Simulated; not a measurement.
# How fast states decay through Hf2AsBr2N, part 2 of 3

Wanted: the relaxed cell of Hf2AsBr2N, its band edges and its decay constants. It is built by putting As for part of the N in the HfBrN structure of space group R-3m, with the volume rescaled by atomic radii. The parent structure comes from the Materials Project.

PBE DFT, plane waves, PAW files (the session's first sound run).

So far. Step 2 (Cell and atoms at rest): The largest force component on a free atom ends at 0.016 eV/Å.

The structure was built from a prototype and need not be the compound's stable phase.

**3. The bulk crystal and its band edges**

The energy window and the wavevectors of the next steps follow from the band edges, so these are searched first, off the mesh as well.

input.yaml reads:

```yaml
crystal:
  lattice:
    - [1.7938341203, 1.0356706122, 12.8148424365]
    - [-1.7938341203, 1.0356706122, 12.8148424365]
    - [0.0, -2.0713412244, 12.8148424365]
  atoms:
    - { symbol: Hf, position: [0.2260490225, 0.2260490225, 0.2260490225] }
    - { symbol: Hf, position: [0.7640367609, 0.7640367609, 0.7640367609] }
    - { symbol: Br, position: [0.3807269888, 0.3807269888, 0.3807269888] }
    - { symbol: Br, position: [0.6119418355, 0.6119418355, 0.6119418355] }
    - { symbol: As, position: [0.1369117607, 0.1369117607, 0.1369117607] }
    - { symbol: "N", position: [0.8803336316, 0.8803336316, 0.8803336316] }
kpoints:
  mp_grid: { grid: [8, 8, 8] }
  band_path: { path: [VBM, CBM], npoints: 30 }
scf:
  occupations: { method: fixed }
hamiltonian:
  xc: pbe
output:
  eigenvalues: true
  write_potential: true
  write_density: true
  volumetric_format: npy
  elf: true
```

Started as:

```console
dft run input.yaml --threads 2 --pin off --max-ram 4096MiB --backend cpu --events-out ev --progress --plain --runs-dir out
```

Numbers of over 12 decimals in the logs are rounded to 6 here.

The log of the run:

```text
[...]
Crystal: 6 atoms, lattice volume = 142.846 Å³
Basis set: ecut = 420 eV, 2755 PW (Γ), FFT grids on a1−a2, a2, −a2+a3
Bands: 52, of which v1, the nominal top of the filled ones, is band 43 counted from 1 (42 counted from 0)
Symmetry: 6 space group operations
[...]
k-points: 65 of 512 (time reversal used)
[...]
SCF iter   1: F=—  HF=-42255.676411 eV  |F-HF|=—  |Δ(HF+E_count)|=         —  Δρ=4.60e-3  dr2=9.87e-2  ethr=1.77e-3  ⟨swp⟩=5.1  Hψ=10381  notcnv=0  defer=421
[...]
SCF iter  10: F=-42255.655158 eV  HF=-42255.655158 eV  |F-HF|=1.36e-8  |Δ(HF+E_count)|=   3.51e-8  Δρ=4.38e-6  dr2=3.94e-8  ethr=1.16e-10  ⟨swp⟩=9.6  Hψ=14614  notcnv=0
SCF 1 converged in 10 iterations: F = -42255.655158 eV  dr2 = 3.94e-8
[...]
NSCF: frozen V_eff on 32 k-points
[...]
SCF converged after 10 iterations
Free energy (F): -42255.655158 eV
[...]
Internal energy: -42255.655158 eV  (E = F + TS)
E sigma→0 (E₀):  -42255.655158 eV
Fermi energy:    9.152650 eV
[...]
--- Band table (eV; the first three rows and the last of 65) ---
  k-point 0: bands = [... 39 lower, 8.2668, 8.3737, 9.1527, 9.1527, 11.1207, 11.1308, 11.1308, 12.3444, ... 5 higher]
  k-point 1: bands = [... 39 lower, 8.0884, 8.3296, 8.6332, 9.0676, 10.8682, 11.2050, 11.3469, 12.3526, ... 5 higher]
  k-point 2: bands = [... 39 lower, 7.6717, 7.7331, 8.4679, 8.9819, 10.3378, 11.2829, 11.8513, 12.4918, ... 5 higher]
  k-point 64: bands = [... 39 lower, 8.2670, 8.2670, 9.1526, 9.1526, 11.1171, 11.1307, 11.1307, 12.5203, ... 5 higher]
```

Wall time 24 s (2 threads of AMD EPYC 9R45, shared host); peak memory 0.68 GiB.

The column dr2 measures how far the density is from self-consistency, as an energy; F and HF (Harris–Foulkes) agree once it is small.

Numbers from this step:

* free energy: -42255.6552 eV
* Fermi energy: 9.153 eV
* gap on the k-mesh: 0.6559 eV
* gap on path: 0.6559 eV, by band count; negative where bands overlap
* direct gap on path: 0.8919 eV
* edge places on path: 0, 1.024 1/A along the path

The electronic bands at the labelled points (eV, zero at the Fermi level (highest filled level under fixed occupations); v1 is the highest filled band, c1 the lowest empty one):

| point | v4 | v3 | v2 | v1 | c1 | c2 | c3 | c4 |
| --- | --- | --- | --- | --- | --- | --- | --- | --- |
| VBM | -0.89 | -0.78 | 0.00 | 0.00 | 1.97 | 1.98 | 1.98 | 3.19 |
| halfway | -1.43 | -1.42 | -0.74 | -0.17 | 1.18 | 2.17 | 2.70 | 3.34 |
| CBM | -1.84 | -1.49 | -0.62 | -0.24 | 0.66 | 3.38 | 3.71 | 3.80 |

ELF in the ac plane of the cell as run, not the conventional one, at fractional y = 0.137, with atoms of As within 0.2 Å of it. It is the smooth field of the valence electrons, not physical close to the nuclei.

Ten even steps from '0' (0.00) to '9' (0.87), each cell a mean:
```
0000135676567863112322111222210000000
0001112356777787411344432112322100000
0001222124577778741136765421233210000
0001244422235678775113688763123332100
0000235664322356777520157887521233210
0000024678752112456642013689864222321
1000001478987421123443100258887521222
1100000147899873111223210003688863112
1110000003689998621111222100147875311
0111000000158999984111112221002576421
1100100000004799999621111344321135532
2321011100000268999984111135665211332
2355310111100004799999631113677753112
1136763111111000268999984111367877531
2113688631122110003799999621136777875
7521269985212221000158999974123677778
7874115899841122110002689997522367766
4578631379996211110000136888752235775
5335775115899731111000001467775313566
6532368731269985111100000024565421246
5664224785113788620110000000133331113
2466532368731146752001100000001111101
0135664335774111344200111000000000000
0002466644578521122321011111000000000
```
Columns run along a (13.0 Å), rows up along c (13.0 Å). Atoms in or near the plane, at fractional coordinates: As at (0.14, 0.14).

Valence density in the ac plane of the cell as run, not the conventional one, at fractional y = 0.137, with atoms of As within 0.2 Å of it. It is the smooth field of the valence electrons, not physical close to the nuclei.

Ten steps, logarithmic in the rise over the least value, from '0' (0 e/Å³) to '9' (25 e/Å³), each cell a mean:
```
0000001123553210001222100000000000000
0000000011233321000112211000000000000
0000000001112222100001222100000000000
0000000000011122110000122221000000000
0000000111001111111000001222110000000
0000000011111011111100000122221000000
0000000011221111111110000001222110000
0000000000122211111111000000122221000
0000000000012222111111100000001222110
1000000000001233321111111000000112221
2100000000000122332211111110000001122
3331000000000001233321111111110000012
2345320000000000123332211111111100001
0135664100000000001233321111112211000
0013677631000000000112332111111222210
1000258985200000000001222211011122332
4210014799741000000000012221100112345
7642100369986200000000000111110001235
5787410015899741000000000001111000112
2479963100368875200000000000001000001
1136998420013677520000000000000000000
0012589862100146652100000000000000000
0001136886310002344210000000000000000
0000012367642100123321000000000000000
```
Columns run along a (13.0 Å), rows up along c (13.0 Å). Atoms in or near the plane, at fractional coordinates: As at (0.14, 0.14).

Electrostatic potential energy in the ac plane of the cell as run, not the conventional one, at fractional y = 0.137, with atoms of As within 0.2 Å of it. With pseudopotentials it is smooth inside the atoms' cores, unlike the true potential.

Ten even steps from '0' (-25 eV) to '9' (14 eV), each cell a mean:
```
9999999875554689998766789999999999999
9999999988654468999987788999999999999
9999999998886556899999888899999999999
9999999999888877789999998889999999999
9999999888888888889999999888999999999
9999999988888888888999999998899999999
9999999998888887778899999999888999999
9999999999877788777789999999998888999
9999999999987557877778899999999988888
8899999999998743577766789999999998777
6688999999999974226777678899999999876
5446899999999998621477777788999999987
7411368999999999974126777778888899998
8740013689999999998632578777888778999
9874000147899999999985457888888765689
8998510002689999999998766788888875446
5689863000037899999999987778888887545
8757887410001589999999999888888888855
5997678862000047899999999998889999986
7589966887510002689999999999999999998
9866998678874100158999999999999999999
9987689966898631015789999999999999999
9999866997589986322578999999999999999
9999997568757999865457899999999999999
```
Columns run along a (13.0 Å; values clipped at the 3rd and 97th percentile), rows up along c (13.0 Å). Atoms in or near the plane, at fractional coordinates: As at (0.14, 0.14).

The searched edges give 0.656 eV, as on the mesh.

**4. Decaying states in the gap**

This step: PBE DFT, plane waves, PAW files; complex bands by layer matching along the plane's normal.

The same crystal is laid in a cell whose first two vectors span the (001) plane (indices of the standard conventional cell, whose axes can be ordered otherwise than in the bulk input). At fixed energy and wavevector in the plane the solver finds all kz, real and complex. A few wavevectors are listed, (0, 0), (-0.5, 0) and (0.5, 0) (two of them one point) in units of the plane's reciprocal vectors; the slowest state needn't be among them.

input.yaml reads:

```yaml
crystal:
  lattice:
    - [3.587668241, 0.0, 0.0]
    - [1.79383412, 3.107011837, 0.0]
    - [1.79383412, -1.035670612, 12.814842436]
  atoms:
    - { symbol: Hf, position: [0.452098045, 0.7739509775, 0.3218529325] }
    - { symbol: Hf, position: [0.5280735218, 0.2359632391, 0.7078897173] }
    - { symbol: Br, position: [0.7614539776, 0.6192730112, 0.8578190336] }
    - { symbol: Br, position: [0.223883671, 0.3880581645, 0.1641744935] }
    - { symbol: As, position: [0.2738235214, 0.8630882393, 0.5892647179] }
    - { symbol: "N", position: [0.7606672632, 0.1196663684, 0.3589991052] }
kpoints:
  mp_grid: { grid: [8, 8, 8] }
scf:
  occupations: { method: fixed }
hamiltonian:
  xc: pbe
output:
  eigenvalues: true
  transmission:
    leads: [[0, 0]]
    kpoints: [[0.0, 0.0], [-0.5, 0.0], [0.5, 0.0]]
    e_range: [-1.0, 1.66]
    de: 0.05
```

The log of the run:

```text
[...]
Crystal: 6 atoms, lattice volume = 142.846 Å³
Basis set: ecut = 420 eV, 2755 PW (Γ)
Bands: 52, of which v1, the nominal top of the filled ones, is band 43 counted from 1 (42 counted from 0)
Symmetry: 6 space group operations
[...]
k-points: 65 of 512 (time reversal used)
[...]
SCF iter   1: F=—  HF=-42255.676429 eV  |F-HF|=—  |Δ(HF+E_count)|=         —  Δρ=4.60e-3  dr2=9.87e-2  ethr=1.77e-3  ⟨swp⟩=5.1  Hψ=10369  notcnv=0  defer=425
[...]
SCF iter  10: F=-42255.655161 eV  HF=-42255.655161 eV  |F-HF|=1.02e-8  |Δ(HF+E_count)|=   3.09e-8  Δρ=4.44e-6  dr2=4.10e-8  ethr=1.16e-10  ⟨swp⟩=9.4  Hψ=14688  notcnv=0
SCF 1 converged in 10 iterations: F = -42255.655161 eV  dr2 = 4.10e-8
[...]
transmission: 18 of 54 steps passed
transmission: 36 of 54 steps passed
transmission: 54 of 54 steps passed
SCF converged after 10 iterations
Free energy (F): -42255.655161 eV
[...]
Internal energy: -42255.655161 eV  (E = F + TS)
E sigma→0 (E₀):  -42255.655161 eV
Fermi energy:    9.152653 eV
[...]
--- Band table (eV; the first three rows and the last of 65) ---
  k-point 0: bands = [... 39 lower, 8.2668, 8.3737, 9.1527, 9.1527, 11.1207, 11.1308, 11.1308, 12.3444, ... 5 higher]
  k-point 1: bands = [... 39 lower, 8.2669, 8.3512, 9.1526, 9.1526, 11.1202, 11.1308, 11.1308, 12.3731, ... 5 higher]
  k-point 2: bands = [... 39 lower, 8.2669, 8.2956, 9.1526, 9.1526, 11.1188, 11.1308, 11.1308, 12.4392, ... 5 higher]
  k-point 64: bands = [... 39 lower, 7.3338, 7.3607, 7.9818, 8.4374, 10.8501, 11.6439, 11.8062, 12.4091, ... 5 higher]
--- Transmission ---
  basis      : 91 plane waves across, 18 finite elements along
  points     : 3, as listed
  energies   : 54 from -1.000000 to 1.650000 eV about the Fermi level, 0.050000 eV apart; the leads are filled to 0.327965 eV, and channels, transmission and decay are at 0.350000 eV
  crystal 0  : Br2Hf2N1As1, at the sites [0, 0], period 12.8148 Å: whole cells are its period
    offset         : up to 0.0000 Å between an atom of the period and one for which it stands
    channels       : 0.000000e0 a spin
    conductance    : none, the energies end too early or step too widely for 300 K: set another output.transmission.e_range or a lower de, or, where they end at an eighth of basis.ecutwfc, a higher one
    slowest decay  : 0.2709 /Å at (0.0000, 0.0000)
```

The job ended after 15 s (2 threads; peak memory 0.67 GiB; 25 s of CPU time).

Numbers from this step:

- level to which the leads are filled: 0.3280 eV from the Fermi level
- decay constant at the filling level, zone centre: 0.2709 Å⁻¹
- decay constant at the filling level, slowest listed point: 0.2709 Å⁻¹

K parallel (0, 0); values up to 1.406 1/Å, a degenerate pair printed once or twice; energies at which all values exceed this have no row. The Im kz of the slowest decaying states by energy, zero at the highest filled level on the SCF mesh:

| energy (eV) | decay 1 (Å⁻¹) | decay 2 (Å⁻¹) | decay 3 (Å⁻¹) | decay 4 (Å⁻¹) |
| --- | --- | --- | --- | --- |
| -1.00 | 0.0859 | 0.642 | 1.01 | 1.12 |
| -0.85 | 0.549 | 1.000 | 1.10 | - |
| -0.75 | 0.0667 | 0.649 | 0.990 | 1.08 |
| -0.60 | 0.149 | 0.699 | 0.976 | 1.05 |
| -0.45 | 0.188 | 0.720 | 0.962 | 1.03 |
| -0.35 | 0.207 | 0.723 | 0.952 | 1.01 |
| -0.20 | 0.228 | 0.711 | 0.936 | 0.977 |
| -0.05 | 0.244 | 0.634 | 0.920 | 0.941 |
| 0.00 | 0.179 | 0.248 | 0.915 | 0.926 |
| 0.05 | 0.252 | 0.660 | 0.909 | 0.910 |
| 0.20 | 0.263 | 0.833 | 0.892 | - |
| 0.30 | 0.268 | 0.845 | 0.880 | - |
| 0.45 | 0.275 | 0.853 | 0.862 | - |
| 0.60 | 0.280 | 0.842 | 0.856 | 1.40 |
| 0.70 | 0.283 | 0.828 | 0.855 | 1.39 |
| 0.85 | 0.286 | 0.807 | 0.852 | 1.38 |
| 1.00 | 0.287 | 0.783 | 0.846 | 1.36 |
| 1.10 | 0.287 | 0.766 | 0.841 | 1.36 |
| 1.25 | 0.287 | 0.737 | 0.831 | 1.34 |
| 1.40 | 0.285 | 0.705 | 0.818 | 1.33 |
| 1.50 | 0.284 | 0.679 | 0.807 | 1.32 |
| 1.65 | 0.282 | 0.632 | 0.787 | 1.31 |

K parallel (-0.5, 0); values up to 1.406 1/Å, a degenerate pair printed once or twice; energies at which all values exceed this have no row. Table of Im kz of the slowest decaying states by energy, zero at the highest filled level on the SCF mesh:

| energy (eV) | decay 1 (Å⁻¹) | decay 2 (Å⁻¹) | decay 3 (Å⁻¹) | decay 4 (Å⁻¹) |
| --- | --- | --- | --- | --- |
| -1.00 | 0.478 | 0.552 | 0.621 | 0.719 |
| -0.85 | 0.433 | 0.547 | 0.649 | 0.725 |
| -0.75 | 0.386 | 0.545 | 0.667 | 0.724 |
| -0.60 | 0.263 | 0.541 | 0.696 | 0.717 |
| -0.45 | 0.417 | 0.533 | 0.708 | 0.760 |
| -0.35 | 0.460 | 0.521 | 0.699 | 0.766 |
| -0.20 | 0.504 | 0.554 | 0.686 | - |
| -0.05 | 0.511 | 0.641 | 0.671 | - |
| 0.00 | 0.512 | 0.650 | 0.666 | - |
| 0.05 | 0.512 | 0.657 | 0.661 | - |
| 0.20 | 0.510 | 0.648 | 0.670 | - |
| 0.30 | 0.504 | 0.639 | 0.675 | - |
| 0.45 | 0.486 | 0.629 | 0.680 | - |
| 0.60 | 0.436 | 0.620 | 0.682 | - |
| 0.70 | 0.424 | 0.428 | 0.616 | 0.683 |
| 0.85 | 0.470 | 0.492 | 0.610 | 0.682 |
| 1.00 | 0.485 | 0.514 | 0.605 | 0.680 |
| 1.10 | 0.491 | 0.521 | 0.602 | 0.679 |
| 1.25 | 0.497 | 0.525 | 0.598 | 0.675 |
| 1.40 | 0.500 | 0.523 | 0.596 | 0.670 |
| 1.50 | 0.501 | 0.520 | 0.595 | 0.667 |
| 1.65 | 0.500 | 0.512 | 0.596 | 0.661 |

K parallel (0.5, 0); values up to 1.406 1/Å, a degenerate pair printed once or twice; energies at which all values exceed this have no row. Table of Im kz of the slowest decaying states by energy, zero at the highest filled level on the SCF mesh:

```csv
energy (eV),decay 1 (Å⁻¹),decay 2 (Å⁻¹),decay 3 (Å⁻¹),decay 4 (Å⁻¹)
-1.00,0.478,0.552,0.621,0.719
-0.90,0.450,0.549,0.640,0.724
-0.80,0.413,0.546,0.658,0.725
-0.70,0.345,0.544,0.676,0.722
-0.60,0.263,0.541,0.696,0.717
-0.45,0.417,0.533,0.708,0.760
-0.35,0.460,0.521,0.699,0.766
-0.25,0.501,0.502,0.690,-
-0.15,0.507,0.605,0.681,-
-0.05,0.511,0.641,0.671,-
0.00,0.512,0.650,0.666,-
0.05,0.512,0.657,0.661,-
0.15,0.511,0.652,0.666,-
0.25,0.507,0.643,0.673,-
0.40,0.493,0.632,0.678,-
0.50,0.475,0.626,0.681,-
0.60,0.436,0.620,0.682,-
0.70,0.424,0.428,0.616,0.683
0.80,0.462,0.479,0.611,0.682
0.90,0.476,0.502,0.608,0.682
1.00,0.485,0.514,0.605,0.680
1.10,0.491,0.521,0.602,0.679
1.25,0.497,0.525,0.598,0.675
1.35,0.499,0.524,0.597,0.672
1.45,0.500,0.522,0.596,0.669
1.55,0.501,0.518,0.595,0.665
1.65,0.500,0.512,0.596,0.661
```

At +0.35 eV, the grid energy nearest the filling level (the middle of the gap on the SCF mesh), the slowest state at the listed wavevectors decays with κ = 0.271 Å⁻¹, its amplitude falling by e over 3.7 Å. Through 1 nm of this crystal that state's transmission falls by exp(−2 × 0.271 Å⁻¹ × 10 Å) = 0.0044.

**5. Decay over the two-dimensional zone**

The listed points could miss the slowest state, so one energy near mid-gap is solved on a mesh of 14×14.

input.yaml: that of step 4 with these lines changed.

```diff
@@ -20,6 +20,2 @@
   eigenvalues: true
-  transmission:
-    leads: [[0, 0]]
-    kpoints: [[0.0, 0.0], [-0.5, 0.0], [0.5, 0.0]]
-    e_range: [-1.0, 1.66]
-    de: 0.05
+  transmission: { leads: [[0, 0]], kmesh: [14, 14], e_range: [0.33, 0.34], de: 0.05 }
```

The log of the run:

```text
[...]
Crystal: 6 atoms, lattice volume = 142.846 Å³
Basis set: ecut = 420 eV, 2755 PW (Γ)
Bands: 52, of which v1, the nominal top of the filled ones, is band 43 counted from 1 (42 counted from 0)
Symmetry: 6 space group operations
[...]
k-points: 65 of 512 (time reversal used)
[...]
SCF iter   1: F=—  HF=-42255.676429 eV  |F-HF|=—  |Δ(HF+E_count)|=         —  Δρ=4.60e-3  dr2=9.87e-2  ethr=1.77e-3  ⟨swp⟩=5.1  Hψ=10369  notcnv=0  defer=425
[...]
SCF iter  10: F=-42255.655161 eV  HF=-42255.655161 eV  |F-HF|=1.02e-8  |Δ(HF+E_count)|=   3.09e-8  Δρ=4.44e-6  dr2=4.10e-8  ethr=1.16e-10  ⟨swp⟩=9.4  Hψ=14688  notcnv=0
SCF 1 converged in 10 iterations: F = -42255.655161 eV  dr2 = 4.10e-8
[...]
transmission: 54 of 432 steps passed
transmission: 108 of 432 steps passed
[...]
transmission: 432 of 432 steps passed
SCF converged after 10 iterations
Free energy (F): -42255.655161 eV
[...]
Internal energy: -42255.655161 eV  (E = F + TS)
E sigma→0 (E₀):  -42255.655161 eV
Fermi energy:    9.152653 eV
[...]
--- Band table (eV; the first three rows and the last of 65) ---
  k-point 0: bands = [... 39 lower, 8.2668, 8.3737, 9.1527, 9.1527, 11.1207, 11.1308, 11.1308, 12.3444, ... 5 higher]
  k-point 1: bands = [... 39 lower, 8.2669, 8.3512, 9.1526, 9.1526, 11.1202, 11.1308, 11.1308, 12.3731, ... 5 higher]
  k-point 2: bands = [... 39 lower, 8.2669, 8.2956, 9.1526, 9.1526, 11.1188, 11.1308, 11.1308, 12.4392, ... 5 higher]
  k-point 64: bands = [... 39 lower, 7.3338, 7.3607, 7.9818, 8.4374, 10.8501, 11.6439, 11.8062, 12.4091, ... 5 higher]
--- Transmission ---
  basis      : 91 plane waves across, 18 finite elements along
  points     : 24, standing for a mesh of 14 x 14
  energies   : 1 from 0.330000 to 0.330000 eV about the Fermi level; the leads are filled to 0.327965 eV, and channels, transmission and decay are at 0.330000 eV
[...]
channels       : 0.000000e0 a spin
    conductance    : none, crystal 0 has no channel at the energies, or these end too early or step too widely for 300 K: set another output.transmission.e_range or a lower de, or, where they end at an eighth of basis.ecutwfc, a higher one
    slowest decay  : 0.2697 /Å at (0.0714, 0.0000)
```

Wall time 12 s (2 threads); peak memory 0.67 GiB.

Numbers from this step:

```yaml
least_decay_constant_on_the_mesh: 0.2697 Å⁻¹
```

Slowest decay constant (1/Å; 0 where a channel is open) over k1 and k2. At 0.3300 eV from the Fermi level.

Ten even steps from '0' (0.270) to '9' (0.502):
```
69777966578756
67997656566565
67976754474457
67768642222468
69676720002767
66554200002455
96642000002466
65542000024556
67672000276769
68642222468677
67544744576797
65656656567997
66578756697779
96666669666666
```
Columns: k1 (b1) from -0.5 to 0.429; rows upwards: k2 (b2) from -0.5 to 0.429.

The least value on the mesh is 0.270 Å⁻¹ at +0.33 eV. At that energy the listed points give about 0.270 Å⁻¹ by interpolation, so the mesh holds no clearly slower state.

(Continued in part 3 of 3.)

[Logs are printed without paths, hosts, clocks, repeated set-up lines and the standing remarks that a program may print on its own settings, such as how far it seeks lower states.]

[Hosts, paths, dates, database ids (printed as entryN), source tags and the programs' standing remarks are cut or masked in the printed files.]
